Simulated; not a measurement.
# Grüneisen parameters and expansion of GeN (hypothetical, F-43m)

Which modes of GeN (hypothetical) drive its thermal expansion? The crystal structure is hypothetical: it was made by swapping elements on a known structure type.

Main program and level: unnamed code; DFT PBEsol, scalar-relativistic, plane waves, PAW.

## 1. The structure

The structure is cubic, space group F-43m (No. 216). Conventional cell: a = 5.218 Å, b = 5.218 Å, c = 5.218 Å, α = 90.00°, β = 90.00°, γ = 90.00°. Nearest to Ge lie 4 N at 2.26 Å. N has 4 Ge at 2.26 Å nearest. Farther neighbours and most contacts between anions are not listed.

Structure file:

```
Ge N
1.0
     0.00000    2.60924    2.60924
     2.60924    0.00000    2.60924
     2.60924    2.60924    0.00000
Ge N
1 1
Direct
  0.00000 0.00000 0.00000
  0.75000 0.75000 0.75000
```

## 2. Probe on a coarse mesh

A cheap single point shows whether the cell is a metal or an insulator and how far it is from rest; that sets the k-mesh and the occupations of what follows.

The input, input.yaml:

```yaml
crystal:
  lattice:
    - [0.0, 2.60924, 2.60924]
    - [2.60924, 0.0, 2.60924]
    - [2.60924, 2.60924, 0.0]
  atoms:
    - { symbol: Ge, position: [0.0, 0.0, 0.0] }
    - { symbol: "N", position: [0.75, 0.75, 0.75] }
kpoints:
  mp_grid: { grid: [6, 6, 6] }
hamiltonian:
  xc: pbesol
scf:
  occupations: { method: gaussian, width: 0.1 }
output:
  forces: true
  stress: true
  eigenvalues: true
```

Launch:

```
dft run input.yaml --threads 4 --pin off --max-ram 8192MiB --backend cpu --events-out ev --progress --plain --runs-dir out
```

Numbers of over 12 decimals in the logs are rounded to 6 here.

What it wrote:

```text
Engine: dft, aarch64-unknown-linux-gnu
Pseudopotentials: kind: paw
Pseudopotential: Ge, paw, valence charge 14, recommended cutoff 420 eV (normal), Ge.paw
Pseudopotential: N, paw, valence charge 5, recommended cutoff 420 eV (normal), N.paw
Functional definition: PBEsol
  exchange = pbesol_x
  correlation = pbesol_c
Crystal: 2 atoms, lattice volume = 35.528 Å³
Basis set: ecut = 420 eV, 725 PW (Γ), exchange–correlation on 50×50×50 points (8 copies of the dense FFT grid, shifted against one another)
Bands: 14, of which v1, the nominal top of the filled ones, is band 10 counted from 1 (9 counted from 0)
Symmetry: 24 space group operations
Space group: F-43m (ITA 216), of the structure as read, at distance tolerance 3.3e-5 Å
k-points: 16 of 216 (time reversal used)
Non-local potential: Ge, projectors of the file, l = 0: 2, l = 1: 2, l = 2: 3, l = 3: 1
Non-local potential: N, projectors of the file, l = 0: 2, l = 1: 2, l = 2: 1
PAW form: soft (Blöchl's): semilocal exchange-correlation on the pseudo side does not see the compensation charge
PAW frozen core: Ge, regenerated for the run's functional, and the local potential with it (the file was generated under x = pbe(κ = 0.804, μ = 0.219515), c = pbe(β = 0.066725))
PAW frozen core: N, regenerated for the run's functional, and the local potential with it (the file was generated under x = pbe(κ = 0.804, μ = 0.219515), c = pbe(β = 0.066725))
PAW one-centre angular grid: Ge, 590 points (default); XC on 64 Gauss nodes
PAW one-centre angular grid: N, 110 points (default); XC on 64 Gauss nodes
Initial density: superposition of atomic densities (neutral atoms: chi_scale 0, normalization atom), corrected by the library's trained network
Initial wavefunctions: pseudopotential atomic-orbital guess
Functional: x = pbesol(κ = 0.804, μ = 0.123457), c = pbesol(β = 0.046)
SCF iter   1: F=—  HF=-4630.355265 eV  |F-HF|=—  |Δ(HF+E_count)|=         —  Δρ=9.48e-3  dr2=3.38e-2  ethr=1.77e-3  ⟨swp⟩=5.2  Hψ=1186  notcnv=0
preconditioner: auto → LDOS  [insulator: Δε(μ)=0.206 eV  Ē_g=21.025 eV  σ=0.100 eV  W_gap=0.85  n_scr=14 (ndim 8)  ℏωp=27.2 eV  f_vac=0.030  D(μ)=0.90/eV (n_scr^D=8)  ε∞_Penn≈2.7  β→1.0]
SCF iter   2: F=—  HF=-4630.348530 eV  |F-HF|=—  |Δ(HF+E_count)|=   6.73e-3  Δρ=1.74e-3  dr2=5.92e-4  ethr=1.78e-4  ⟨swp⟩=2.9  Hψ=541  notcnv=0  defer=1
preconditioner: auto → none  [insulator: Δε(μ)=0.291 eV  Ē_g=21.102 eV  σ=0.100 eV  W_gap=0.91  n_scr=14 (ndim 8)  ℏωp=27.2 eV  f_vac=0.030  D(μ)=0.80/eV (n_scr^D=0)  ε∞_Penn≈2.7  β→0.5]
SCF iter   3: F=—  HF=-4630.348296 eV  |F-HF|=—  |Δ(HF+E_count)|=   2.34e-4  Δρ=1.81e-3  dr2=1.30e-3  ethr=3.11e-6  ⟨swp⟩=2.0  Hψ=372  notcnv=0  defer=1
SCF iter   4: F=—  HF=-4630.347909 eV  |F-HF|=—  |Δ(HF+E_count)|=   3.87e-4  Δρ=2.79e-4  dr2=1.64e-5  ethr=3.11e-6  ⟨swp⟩=2.0  Hψ=372  notcnv=0  defer=1
SCF iter   5: F=—  HF=-4630.347922 eV  |F-HF|=—  |Δ(HF+E_count)|=   1.29e-5  Δρ=3.98e-5  dr2=7.38e-7  ethr=8.66e-8  ⟨swp⟩=1.9  Hψ=254  notcnv=0  defer=1
SCF iter   6: F=-4630.347922 eV  HF=-4630.347922 eV  |F-HF|=7.19e-11  |Δ(HF+E_count)|=   1.35e-7  Δρ=3.34e-6  dr2=2.29e-9  ethr=5.26e-10  ⟨swp⟩=5.6  Hψ=942  notcnv=0
SCF 1 converged in 6 iterations: F = -4630.347922 eV  dr2 = 2.29e-9
  greatest PAW one-centre occupation: 0.998 electrons in one spin orbital (limit 2), on the Ge atom at site 0 (counted from 0), in its partial waves of l = 2
SCF converged after 6 iterations
Free energy (F): -4630.347922 eV
Harris-Foulkes:  -4630.347922 eV  (|F-HF|=7.19e-11)
Internal energy: -4630.343922 eV  (E = F + TS)
E sigma→0 (E₀):  -4630.345922 eV
Entropy (-TS):   -0.004000 eV (-2.000 meV/atom)
Fermi energy:    6.540362 eV
--- Per-component energies (eV) ---
  E_band       = -184.064012
  E_kinetic    = 229.481098
  E_local      = -2670.576963  (includes V_loc(G=0)·N_el)
  E_nonlocal   = 463.330787
  E_hartree    = 1127.263535
  E_xc         = -130.644637
  E_vxc        = -135.535192  (∫ρ·V_xc dr)
  E_paw        = -2097.281269  (= ΣΔE_a)
  E_vpaw       = -325.289921  (= ΣTr[D̂ρ^β])
  E_aug_tail   = 0.000487  (compensation charges beyond the density's cutoff)
  E_ewald      = -1552.862994
  E_core_change = 0.946035  (= ΣΔE_core)
  E_smearing   = -0.004000  (= −TS)
  E_closure    = -0.000000  (closes the sum)
  Σ components = -4630.347922   (vs F -4630.347922, Δ=0.00e0)
--- Forces (eV/Å), atoms counted from 1 ---
  atom   1  Ge     0.00000000    -0.00000000     0.00000000
  atom   2  N     -0.00000000     0.00000000     0.00000000
  max |Σ_I F_I| component: 2.22e-16 eV/Å
--- Stress (GPa, compression-positive) ---
      -18.088481      -0.000000      -0.000000
        0.000000     -18.088481       0.000000
       -0.000000       0.000000     -18.088481
  P = ⅓ Tr σ = -18.0885 GPa (-180.885 kbar)
--- Band table (eV; the first three rows and the last of 16) ---
  k-point 0: bands = [... 6 lower, 2.0441, 4.4559, 4.4559, 4.4559, 10.4014, 10.4014, 10.4014, 15.0405]
  k-point 1: bands = [... 6 lower, 0.8906, 4.2627, 4.2627, 5.0311, 9.8843, 10.6808, 10.6808, 16.4109]
  k-point 2: bands = [... 6 lower, -0.8552, 3.9308, 3.9308, 5.1672, 10.1940, 11.0015, 11.0015, 16.3736]
  k-point 15: bands = [... 6 lower, -1.7694, 2.2203, 2.2623, 7.8868, 8.2485, 11.2967, 13.0512, 14.0027]
```

The job ended after 0.38 s (4 threads of Arm Neoverse V2, shared host; peak memory 0.28 GiB; 0.95 s of CPU time).

This run has no spin polarisation although its electron count is odd.

This step gave:

```yaml
pressure: -18.09 GPa
volume_per_atom: 17.76 Å³
gap_on_the_k_mesh: 0 eV
```

The start is under -18 GPa at this level and looks like a metal on this mesh.

## 3. A loose first relaxation

The start is far from rest, so a relaxation with loose thresholds first brings it near the minimum.

input.yaml, as its differences from that of step 2:

```diff
@@ -18 +18,6 @@
   eigenvalues: true
+relax:
+  adjacent_minimum: "off"
+  f_tol: 0.05
+  max_steps: 80
+  cell: { stress_tol: 0.5 }
```

What it wrote:

```text
[...]
Crystal: 2 atoms, lattice volume = 35.528 Å³
Basis set: ecut = 420 eV, 725 PW (Γ), exchange–correlation on 50×50×50 points (8 copies of the dense FFT grid, shifted against one another)
Bands: 14, of which v1, the nominal top of the filled ones, is band 10 counted from 1 (9 counted from 0)
Symmetry: 24 space group operations
[...]
k-points: 16 of 216 (time reversal used)
[...]
SCF iter   1: F=—  HF=-4630.355265 eV  |F-HF|=—  |Δ(HF+E_count)|=         —  Δρ=9.48e-3  dr2=3.38e-2  ethr=1.77e-3  ⟨swp⟩=5.2  Hψ=1186  notcnv=0
[...]
SCF iter   6: F=-4630.347922 eV  HF=-4630.347922 eV  |F-HF|=7.19e-11  |Δ(HF+E_count)|=   1.35e-7  Δρ=3.34e-6  dr2=2.29e-9  ethr=5.26e-10  ⟨swp⟩=5.6  Hψ=942  notcnv=0
SCF 1 converged in 6 iterations: F = -4630.347922 eV  dr2 = 2.29e-9
[...]
relax step   1: F+E_penalty+E_count = -4630.34792209 eV  Δ(F+E_penalty+E_count) = +0.000e0 eV  max|allowed force component| = 7.587e-16 eV/Å  Δτ_max = 0.0000 Å  P = -18.088 GPa  Ω = 35.528 Å³  (6 SCF iters, dr2 threshold 1.00e-7 eV, accepted)
Crystal: 2 atoms, lattice volume = 30.581 Å³
Basis set: ecut = 420 eV, 609 PW (Γ), exchange–correlation on 50×50×50 points (8 copies of the dense FFT grid, shifted against one another)
[...]
iter 1 solved again at ethr=3.99e-4 eV; its pass at ethr=3.10e-3 eV (dr2=7.57e-2 eV) is discarded
[...]
SCF iter   6: F=-4630.815883 eV  HF=-4630.815883 eV  |F-HF|=7.04e-10  |Δ(HF+E_count)|=   2.67e-8  Δρ=4.64e-6  dr2=3.87e-9  ethr=5.50e-10  ⟨swp⟩=2.4  Hψ=879  notcnv=0
SCF 2 converged in 6 iterations: F = -4630.815883 eV  dr2 = 3.87e-9
relax step   2: F+E_penalty+E_count = -4630.81588277 eV  Δ(F+E_penalty+E_count) = -4.680e-1 eV  max|allowed force component| = 5.181e-16 eV/Å  Δτ_max = 0.0000 Å  P = -10.243 GPa  Ω = 30.581 Å³  energy of the carried Pulay correction = +9.339e-3 eV  (6 SCF iters, dr2 threshold 2.00e-7 eV, accepted)
Crystal: 2 atoms, lattice volume = 26.116 Å³
Basis set: ecut = 420 eV, 531 PW (Γ), exchange–correlation on 50×50×50 points (8 copies of the dense FFT grid, shifted against one another)
[...]
SCF iter   6: F=-4630.976773 eV  HF=-4630.976773 eV  |F-HF|=6.93e-10  |Δ(HF+E_count)|=   3.36e-8  Δρ=4.60e-6  dr2=3.72e-9  ethr=5.59e-10  ⟨swp⟩=2.1  Hψ=826  notcnv=0
SCF 3 converged in 6 iterations: F = -4630.976773 eV  dr2 = 3.72e-9
relax step   3: F+E_penalty+E_count = -4630.97677345 eV  Δ(F+E_penalty+E_count) = -1.609e-1 eV  max|allowed force component| = 3.238e-16 eV/Å  Δτ_max = 0.0000 Å  P = -0.542 GPa  Ω = 26.116 Å³  energy of the carried Pulay correction = +1.906e-2 eV  (6 SCF iters, dr2 threshold 2.00e-7 eV, accepted)
[...]
relax step   4: F+E_penalty+E_count = -4630.97733449 eV  Δ(F+E_penalty+E_count) = -5.610e-4 eV  max|allowed force component| = 2.313e-16 eV/Å  Δτ_max = 0.0000 Å  P = +0.458 GPa  Ω = 25.905 Å³  energy of the carried Pulay correction = +1.956e-2 eV  (6 SCF iters, dr2 threshold 2.00e-7 eV, accepted)
Basis set: ecut = 420 eV, 531 PW (Γ), exchange–correlation on 48×48×48 points (8 copies of the dense FFT grid, shifted against one another)
[...]
SCF iter   6: F=-4630.971420 eV  HF=-4630.971420 eV  |F-HF|=1.82e-12  |Δ(HF+E_count)|=  7.28e-12  Δρ=6.07e-8  dr2=2.84e-13  ethr=1.00e-12  ⟨swp⟩=2.0  Hψ=582  notcnv=0
SCF 5 converged in 6 iterations: F = -4630.971420 eV  dr2 = 2.84e-13
[...]
relax step   5: F+E_penalty+E_count = -4630.97142045 eV  Δ(F+E_penalty+E_count) = +5.914e-3 eV  max|allowed force component| = 2.683e-16 eV/Å  Δτ_max = 0.0000 Å  P = +0.102 GPa  Ω = 25.905 Å³  stress off target by 1.02e-1 GPa  SCF on the basis re-selected at this cell (its energy is not comparable with the rows above)  (6 SCF iters)
basis re-selected at this cell: Δ(F+E_penalty+E_count) = +5.914e-3 eV, ΔP = -0.356 GPa vs the last step (what re-selecting the basis moved, of the pressure what is left beyond the Pulay correction that the steps carried, after the strain that the cell walked since its last selection, with what the two solves' SCF thresholds leave and, on support functions, any second-order correction that the steps lacked; it is no measure of the basis error at this ecutwfc). The dense FFT grid was sized anew with the basis: this SCF ran on 24×24×24 points, the steps before it on 25×25×25, so part of this shift can come from that change (see relax.cell in the input reference). [rest of the remark cut]
SCF converged after 6 iterations
Free energy (F): -4630.971420 eV
[...]
Internal energy: -4630.961519 eV  (E = F + TS)
E sigma→0 (E₀):  -4630.966470 eV
Entropy (-TS):   -0.009901 eV (-4.951 meV/atom)
Fermi energy:    11.645716 eV
[...]
--- Stress (GPa, compression-positive) ---
        0.102126      -0.000000      -0.000000
       -0.000000       0.102126      -0.000000
       -0.000000      -0.000000       0.102126
  P = ⅓ Tr σ = 0.1021 GPa (1.021 kbar)
--- Band table (eV; the first three rows and the last of 16) ---
  k-point 0: bands = [... 6 lower, 7.7347, 7.7347, 7.7347, 7.8775, 15.6840, 15.6840, 15.6840, 21.8940]
  k-point 1: bands = [... 6 lower, 4.9662, 7.4769, 7.4769, 9.8319, 15.0392, 16.0581, 16.0581, 22.9542]
  k-point 2: bands = [... 6 lower, 2.1337, 7.0381, 7.0381, 10.3463, 15.3555, 16.3270, 16.3270, 21.9629]
  k-point 15: bands = [... 6 lower, 1.1521, 4.6229, 4.6850, 12.4377, 13.4281, 17.1516, 18.4987, 19.8748]
--- Relaxed structure (4 steps of the walk, 4 accepted, 1 SCFs on fresh bases) ---
  F+E_penalty+E_count = -4630.97142045 eV   max|allowed force component| = 2.683e-16 eV/Å   (the final SCF, on the basis selected at the relaxed cell)
  cell:  # Å, volume = 25.9055 Å³
    - [0, 2.348481, 2.348481]
    - [2.348481, 0, 2.348481]
    - [2.348481, 2.348481, 0]
  atoms:
    - { symbol: Ge, position: [0, 0, 0] }
    - { symbol: N, position: [0.750000, 0.750000, 0.75] }
```

The job ended after 1.6 s (4 threads; peak memory 0.3 GiB; 4.7 s of CPU time).

Relaxation path:

```
step  energy less that of the first step (eV)  largest force component (eV/Å)  pressure (GPa)  volume (Å³)
   1                                   0.0000                          0.0000          -18.09        35.53
   2                                  -0.4680                          0.0000          -10.24        30.58
   3                                  -0.6289                          0.0000           -0.54        26.12
   4                                  -0.6294                          0.0000            0.46        25.91
  5*                                  -0.6235                          0.0000            0.10        25.91
```

Relaxation steps marked * repeat the geometry before them on a plane-wave basis chosen anew for their cell, so energy and pressure can jump there.

Forces are held to the 24 operations that the run works with; a distortion that breaks them can't arise in this run.

| conventional cell, symmetrised | before | after | change |
| --- | --- | --- | --- |
| a (Å) | 5.218 | 4.697 | -10.0 % |
| b (Å) | 5.218 | 4.697 | -10.0 % |
| c (Å) | 5.218 | 4.697 | -10.0 % |
| volume (Å³/atom) | 17.76 | 12.95 | -27.1 % |

Final coordinates:

```xyz
2
Lattice="0.0000 2.3485 2.3485 2.3485 0.0000 2.3485 2.3485 2.3485 0.0000" Properties=species:S:1:pos:R:3 pbc="T T T"
Ge    0.0000    0.0000    0.0000
N     3.5227    3.5227    3.5227
```

This step gave:

```
pressure        : 0.1021 GPa
volume per atom : 12.95 Å³
```

The relaxation ends with a pressure of 0.10 GPa.

## 4. Finding the static equilibrium

Phonons are second derivatives about a minimum, so cell and atoms are relaxed first, inside the symmetry of the start.

input.yaml, the sections that differ from step 3:

```yaml
crystal:
  lattice:
    - [0.0, 2.3484810873, 2.3484810873]
    - [2.3484810873, 0.0, 2.3484810873]
    - [2.3484810873, 2.3484810873, 0.0]
  atoms:
    - { symbol: Ge, position: [0.0, 0.0, 0.0] }
    - { symbol: "N", position: [0.75, 0.75, 0.75] }
kpoints:
  mp_grid: { grid: [16, 16, 16] }
relax:
  adjacent_minimum: "off"
  f_tol: 0.005
  max_steps: 80
  cell: { stress_tol: 0.05 }
# hamiltonian, scf, output: as in step 3
```

What it wrote:

```text
[...]
Crystal: 2 atoms, lattice volume = 25.905 Å³
Basis set: ecut = 420 eV, 531 PW (Γ), exchange–correlation on 48×48×48 points (8 copies of the dense FFT grid, shifted against one another)
Bands: 14, of which v1, the nominal top of the filled ones, is band 10 counted from 1 (9 counted from 0)
Symmetry: 24 space group operations
[...]
k-points: 145 of 4096 (time reversal used)
[...]
k-point 144: bands = [... 6 lower, 1.0669, 4.2606, 4.3686, 13.2433, 13.4708, 15.5896, 18.0872, 19.6347]
--- Relaxed structure (4 steps of the walk, 4 accepted, 2 SCFs on fresh bases) ---
[...]
cell:  # Å, volume = 26.3974 Å³
    - [0, 2.363254, 2.363254]
    - [2.363254, 0, 2.363254]
    - [2.363254, 2.363254, 0]
  atoms:
    - { symbol: Ge, position: [0, 0, 0] }
    - { symbol: N, position: [0.75, 0.75, 0.75] }
[key lines of the parts left out:]
SCF converged after 7 iterations
Free energy (F): -4630.984050 eV
Fermi energy:    11.448672 eV
P = ⅓ Tr σ = 0.0031 GPa (0.031 kbar)
```

The job ended after 7.5 s (4 threads; peak memory 0.39 GiB).

Relaxation path:

```
step  energy less that of the first step (eV)  largest force component (eV/Å)  pressure (GPa)  volume (Å³)
   1                                   0.0000                          0.0000            1.94        25.91
   2                                  -0.0015                          0.0000            1.00        26.13
   3                                  -0.0017                          0.0000            0.01        26.38
  4*                                  -0.0030                          0.0000            0.07        26.38
   5                                  -0.0029                          0.0000            0.00        26.40
  6*                                  -0.0030                          0.0000            0.00        26.40
```

Relaxation steps marked * repeat the geometry before them on a plane-wave basis chosen anew for their cell, so energy and pressure can jump there.

Forces are held to the 24 operations that the run works with; a distortion that breaks them can't arise in this run.

| conventional cell, symmetrised | before | after | change |
| --- | --- | --- | --- |
| a (Å) | 4.697 | 4.727 | +0.6 % |
| b (Å) | 4.697 | 4.727 | +0.6 % |
| c (Å) | 4.697 | 4.727 | +0.6 % |
| volume (Å³/atom) | 12.95 | 13.20 | +1.9 % |

The relaxed structure:

```xyz
2
Lattice="0.0000 2.3633 2.3633 2.3633 0.0000 2.3633 2.3633 2.3633 0.0000" Properties=species:S:1:pos:R:3 pbc="T T T"
Ge    0.0000    0.0000    0.0000
N     3.5449    3.5449    3.5449
```

This step gave:

```yaml
pressure: 0.003077 GPa
volume_per_atom: 13.20 Å³
```

The relaxation ends with a pressure of 0.00 GPa.

## 5. Tight relaxation

The relaxation is repeated with tighter thresholds on force and stress, since phonons are sensitive to what is left; a change of mesh or smearing in the input moves the cell too.

input.yaml, the sections that differ from step 4:

```yaml
crystal:
  lattice:
    - [0.0, 2.3632537469, 2.3632537469]
    - [2.3632537469, 0.0, 2.3632537469]
    - [2.3632537469, 2.3632537469, 0.0]
  atoms:
    - { symbol: Ge, position: [0.0, 0.0, 0.0] }
    - { symbol: "N", position: [0.75, 0.75, 0.75] }
scf:
  occupations: { method: methfessel_paxton, width: 0.15 }
relax:
  adjacent_minimum: "off"
  f_tol: 0.001
  max_steps: 60
  cell: { stress_tol: 0.01 }
# kpoints, hamiltonian, output: as in step 4
```

What it wrote:

```text
[...]
Crystal: 2 atoms, lattice volume = 26.397 Å³
Basis set: ecut = 420 eV, 531 PW (Γ), exchange–correlation on 48×48×48 points (8 copies of the dense FFT grid, shifted against one another)
Bands: 14, of which v1, the nominal top of the filled ones, is band 10 counted from 1 (9 counted from 0)
Symmetry: 24 space group operations
[...]
k-points: 145 of 4096 (time reversal used)
[...]
k-point 144: bands = [... 6 lower, 1.0664, 4.2605, 4.3684, 13.2426, 13.4699, 15.5883, 18.0863, 19.6333]
--- Relaxed structure (2 steps of the walk, 2 accepted, 1 SCFs on fresh bases) ---
[...]
cell:  # Å, volume = 26.3992 Å³
    - [0, 2.363308, 2.363308]
    - [2.363308, 0, 2.363308]
    - [2.363308, 2.363308, 0]
  atoms:
    - { symbol: Ge, position: [0, 0, 0] }
    - { symbol: N, position: [0.750000, 0.750000, 0.750000] }
[key lines of the parts left out:]
SCF converged after 4 iterations
Free energy (F): -4630.980948 eV
Fermi energy:    11.447758 eV
P = ⅓ Tr σ = 0.0076 GPa (0.076 kbar)
```

It took 3.9 s on 4 threads; peak memory 0.39 GiB.

Little changed from the start: no atom moved by 0.005 Å and no cell edge by 0.1 %.

Numbers from this step:

- pressure: 0.007639 GPa

The residual pressure is 0.0076 GPa, small enough for phonons.

[end of part 1 of 3]

[Logs are printed without paths, hosts, clocks, repeated set-up lines and the standing remarks that a program may print on its own settings, such as how far it seeks lower states.]

[Hosts, paths, dates, database ids (printed as entryN), source tags and the programs' standing remarks are cut or masked in the printed files.]

[A step with changed settings may run another functional than the one named; its input shows which.]

[Of the runs on displaced cells, only some may be shown.]
